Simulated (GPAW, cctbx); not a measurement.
# CaTi2Zn2: deformation density and structure factors from DFT

Aim: compute the bonding part of the density of CaTi2Zn2, find which reflections carry it, and see how it biases an ordinary refinement.

The cell comes from substitution in a known structure type and wasn't matched to any measured phase. All numbers below are calculated.

## Step 1: Relax the structure

The density hangs on the geometry, so cell and atoms are relaxed first, with the symmetry held. The cutoff is set higher than for the density because stress converges slowly with plane waves.

Settings: GPAW 26.7.0, PBE, 570 eV, 5×5×5 k-points, Fermi–Dirac width 0.1 eV, BFGS to 0.03 eV/Å.

```text
cell
1.0
     0.000000000   -4.167000000    0.000000000
     4.167000000    0.000000000    0.000000000
    -2.083500000    2.083500000    5.428500000
Zn Ti Ca
2 2 1
Direct
0.250000000 0.750000000 0.500000000
0.750000000 0.250000000 0.500000000
0.618800000 0.618800000 0.237600000
0.381200000 0.381200000 0.762400000
0.000000000 0.000000000 0.000000000
```

```console
$ OMP_NUM_THREADS=1 mpirun -n 4 gpaw python run.py > gpaw.log
```

```text
BFGS:    0      -15.926846        1.012274
BFGS:    1      -15.970536        0.928292
BFGS:    2      -16.215091        0.220157
BFGS:    3      -16.223981        0.234303
...
BFGS:   16      -16.322227        0.240533
BFGS:   17      -16.339129        0.100006
BFGS:   18      -16.342680        0.029387
cell  4.7023 4.7023 5.9361  113.33 113.33 90.00
volume 108.731 A^3, largest force 0.032 eV/A, largest stress 0.18 GPa
```

The cell moved far, while the k-mesh and basis were chosen for the start, so the final shape may be somewhat biased.

After 18 steps the volume has changed by +15.4 % and the energy by -0.416 eV; the largest stress left is 0.18 GPa. It took 6.6 min on 4 cores of Arm Neoverse V2 (shared host), peak memory 1.4 GiB.

Relaxed structure: I4/mmm (no. 139), a = 4.7023 Å, b = 4.7023 Å, c = 9.8350 Å, α = 90.00°, β = 90.00°, γ = 90.00°.

```
atom  mult.    x    y       z
 Zn1      4  1/2    0     1/4
 Ti1      4  1/2  1/2  0.1429
 Ca1      2    0    0       0
```

## Step 2: The all-electron density

X-rays see the whole electron density, so the PAW density is rebuilt with its core regions. Subtracting spherical free atoms from the same code cancels the cores and leaves the deformation density Δρ, the part due to bonding.

Settings: PBE, 450 eV, 6×6×6 k-points, Fermi–Dirac width 0.1 eV; primitive cell of 5 atoms.

```console
$ OMP_NUM_THREADS=1 mpirun -n 4 gpaw python run.py > gpaw.log
```

```text
|iter:   1|       0s |  -16.658780 | +0.06 |       |
|iter:   2|       2s |  -16.604284 | -1.12 | -1.37 |
|iter:   3|       4s |  -16.338752 | -1.06 | -1.41 |
...
|iter:  19|      30s |  -16.151245c| -7.03 | -8.19c|
|iter:  20|      31s |  -16.151245c| -7.21 | -8.27c|
|iter:  21|      32s |  -16.151245c| -7.46c| -8.22c|
```

```text
gpts.py:43: UserWarning: Initial realspace grid (24,24,30) inconsistent with symmetries.
gpts.py:43: UserWarning: Initial realspace grid (24,24,30) inconsistent with symmetries.
gpts.py:43: UserWarning: Initial realspace grid (24,24,30) inconsistent with symmetries.
gpts.py:43: UserWarning: Initial realspace grid (24,24,30) inconsistent with symmetries.
gpts.py:70: UserWarning: Using symmetrized grid: (30,30,30).
gpts.py:70: UserWarning: Using symmetrized grid: (30,30,30).
gpts.py:70: UserWarning: Using symmetrized grid: (30,30,30).
gpts.py:70: UserWarning: Using symmetrized grid: (30,30,30).
grid (60, 60, 60)  electrons 124.000  moved by bonding 0.892 e
deformation density beyond 0.5 A of the nuclei: max 0.165, min -0.111 e/A^3
atom        x       y       z   Voronoi charge  moment
Zn1    0.7500  0.2500  0.5000     -0.049       0.00
Zn2    0.2500  0.7500  0.5000     -0.049       0.00
Ti3    0.6429  0.6429  0.2858     -0.026       0.00
Ti4    0.3571  0.3571  0.7142     -0.026       0.00
Ca5    0.0000  0.0000  0.0000      0.150       0.00
mean inner potential of superposed free atoms 16.560 V
total magnetic moment 0.000 muB
```

Deformation density in a plane through the shortest contact of the Zn atom at the origin, in 0.01 e/Å³ (clipped at ±99); x from -1.6 to 4.2 Å, y from 2.4 down to -2.4 Å:

```text
 -2  -2   .   .   .  -1   2   3  -4   .   . -10  -3   1   1  -1
 -2  -3  -2  -3  -4   0   2   3  -2  -6  -7  -4   0   2   1   0
  0  -1  -1   1   2   2   3   3   2   1   1   2   2   2   1   0
  1   1   2   3   3   3   3   4   3   3   3   2   1   0   0   0
  1   2   2   0  -1  -2   1   3   3   1   0  -1  -2  -2  -1   0
  1   1  -2  -6   .  -6  -2   3   2  -2  -9   .   0  -3  -2   0
  1   1  -4   .   .   .  -3   3   2  -1   .   .   .  -3  -2   0
  1   2  -2  -6   .  -8  -2   3   1  -2   1   .   0  -3  -2   0
  2   3   2  -1  -4  -4   0   2   1  -2  -3  -2  -3  -3  -1  -1
  3   4   4   2   1   1   2   2   1  -1  -2  -2  -2  -1  -1  -1
  2   3   3   2   1   1   1   1   0   0   0   0   0   0  -1  -2
 -4   1   2   1   0  -1  -1   0   0   0   0   0   1   0  -1  -2
 -9  -2   1   1  -1  -2  -2  -1  -1   0   0   0   1   0  -1  -2
```

Atoms in or within 0.15 Å of the plane: Zn (0.0, 0.0), Ti (2.6, 0.0) Å. Dots mark points within about 0.45 Å of a nucleus; large values next to them are atomic features.

Zn gains most (-0.05 e) and Ca loses most (+0.15 e), as electronegativity suggests. Along the shortest contact from the Zn atom at the map's origin, Zn–Ti at 2.58 Å, Δρ is +0.03 e/Å³ at the midpoint and highest, +0.03, 1.16 Å from Zn (points within 0.5 Å of a nucleus left out): little piles up between the atoms. At the midpoints of other shortest contacts it is +0.10 (Ti–Ti, 2.81 Å) and +0.04 (Zn–Zn, 3.33 Å) e/Å³. Point values carry grid noise of about 0.01 e/Å³. The run needed 21 iterations, 40 s.

## Step 3: From the density to structure factors

The Fourier components of Δρ, added to those of the free atoms, give the static X-ray structure factors; the Mott–Bethe relation turns them into the Fourier components V of the potential that fast electrons feel.

```text
static structure factors of the conventional cell: F in electrons, V (Mott-Bethe) in volts
   h  k  l      d  |F| table  |F| free   |F| DFT   change   |V| free  |V| DFT  change %
   0  0  2  4.9175    94.238    94.238    94.309    0.071     2.758    2.722     -1.3
   1  0  1  4.2423    13.294    13.251    13.408    0.157     0.603    0.543     -9.9
   1  1  0  3.3250     2.490     2.508     2.003   -0.504     2.448    2.331     -4.8
   1  1  2  2.7545   114.600   114.458   114.221   -0.237     4.140    4.178      0.9
   1  0  3  2.6893    88.811    88.633    88.310   -0.323     4.679    4.728      1.1
   0  0  4  2.4588    67.637    67.516    68.010    0.494     1.689    1.627     -3.7
   2  0  0  2.3512   185.850   185.267   184.800   -0.466     7.309    7.363      0.7
   2  0  2  2.1212    78.684    78.166    77.142   -1.024     2.037    2.134      4.8
   2  1  1  2.0564    10.524    10.412    10.426    0.014     0.395    0.393     -0.3
   1  1  4  1.9769   115.928   115.255   114.470   -0.784     3.622    3.687      1.8
   1  0  5  1.8146    36.839    36.826    36.532   -0.293     1.568    1.588      1.3
   2  1  3  1.7701    73.544    73.469    73.398   -0.070     3.029    3.033      0.2
   2  0  4  1.6993    59.335    58.860    58.679   -0.182     1.334    1.345      0.8
   2  2  0  1.6625   158.903   158.306   158.127   -0.179     5.225    5.236      0.2
```

The largest X-ray change is -1.02 e on 202, 1.3 % of |F|. For electrons V goes as (Z − F)/g², so a change of F counts against Z − F, which is small at low angle and wherever the atoms' terms cancel: |V| of 101 moves by -9.9 % (0.60 to 0.54 V) against +1.2 % in |F|. The tabulated Hartree–Fock atoms differ from the free DFT atoms by up to 0.67 e, so the choice of reference atom matters too.

## Step 4: How cheap can the run be?

Cutoff and k-mesh: one is changed at a time, to find what the result needs.

| run | ΔF 202 (e) | ΔF 114 (e) | ΔF 110 (e) | q(Zn) (e) | moved (e) | time |
| --- | --- | --- | --- | --- | --- | --- |
| 450 eV 6×6×6 | -1.024 | -0.784 | -0.504 | -0.049 | 0.892 | 40 s |
| 250 eV 6×6×6 | -1.042 | -0.822 | -0.481 | -0.052 | 0.936 | 19 s |
| 350 eV 6×6×6 | -1.030 | -0.799 | -0.499 | -0.042 | 0.903 | 33 s |
| 750 eV 6×6×6 | -1.022 | -0.786 | -0.504 | -0.047 | 0.891 | 86 s |
| 450 eV 2×2×2 | -1.035 | -0.789 | -0.495 | -0.042 | 0.924 | 14 s |
| 450 eV 3×3×3 | -1.021 | -0.770 | -0.499 | -0.049 | 0.884 | 14 s |

Within 0.02 e of the base on all three: 450 eV 2×2×2, 450 eV 3×3×3, 350 eV 6×6×6 and 750 eV 6×6×6; the cheapest takes 0.35 of the base's time. The largest error, 0.038 e, comes with 250 eV 6×6×6. The run marked unsound (too few SCF iterations) gave no density. Times are from shared hosts.

## Step 5: Refining ordinary atoms against data with bonding

Routine crystallography fits spherical atoms. To see the bias, intensities are simulated from tabulated atoms plus the DFT change ΔF, so that bonding alone can misfit (5012 reflections of the full sphere, merged to the counts below, to 0.45 Å, 1 % proportional noise plus counting noise, assumed isotropic U as listed, Δρ smeared by the mean U) and refined with cctbx over different ranges.

| range | data | R1 | GooF | U Zn1 (true 0.0081) | U Ti1 (true 0.009) | U Ca1 (true 0.0093) | largest shift (Å) | Δρ max, min (e/Å³) |
| --- | --- | --- | --- | --- | --- | --- | --- | --- |
| all data | 408 | 0.0047 | 0.99 | 0.0081 | 0.0090 | 0.0093 | 0.0001 | 0.30, -0.32 |
| low resolution, d > 0.84 | 76 | 0.0038 | 1.25 | 0.0080 | 0.0088 | 0.0092 | 0.0000 | 0.11, -0.09 |
| high order, d < 0.75 | 307 | 0.0055 | 0.91 | 0.0081 | 0.0091 | 0.0093 | 0.0000 | 0.16, -0.22 |
| occupancies free, d > 0.7 | 124 | 0.0037 | 1.09 | 0.0080 | 0.0091 | 0.0093 | 0.0001 | 0.18, -0.13 |

With all data GooF is 0.99, so at this noise the bonding hardly shows; the top residual peak lies 1.07 Å from Ti and 1.75 Å from Ti. No U is off by more than 3 s.u. at low resolution. With Zn1 held at 1 and the scale free, the other occupancies refine to Ti1 1.005(0.001) and Ca1 1.003(0.002), on sites that are all full: they absorb part of the misfit, and only ratios to the fixed site mean anything.

## Step 6: Answer

Bonding moves 0.89 e in the primitive cell of CaTi2Zn2 and changes the structure factors of the conventional cell in the table above by at most 1.02 e (202, 1.3 %). The shortest bond, Zn–Ti, has Δρ = +0.03 e/Å³ at its midpoint. Within 0.02 e of the base on all three: 450 eV 2×2×2, 450 eV 3×3×3, 350 eV 6×6×6 and 750 eV 6×6×6; the cheapest takes 0.35 of the base's time. The largest error, 0.038 e, comes with 250 eV 6×6×6. With all data GooF is 0.99, so at this noise the bonding hardly shows. Limits: static density, frozen cores, no spin–orbit coupling.

[Outputs are excerpts: Python notices, other lines and further rows are left out; steps that failed or that the build refused (PBEsol, TPSS) are not shown.]

[Logs are printed without paths, hosts, clocks, repeated set-up lines and the standing remarks that a program may print on its own settings, such as how far it seeks lower states.]
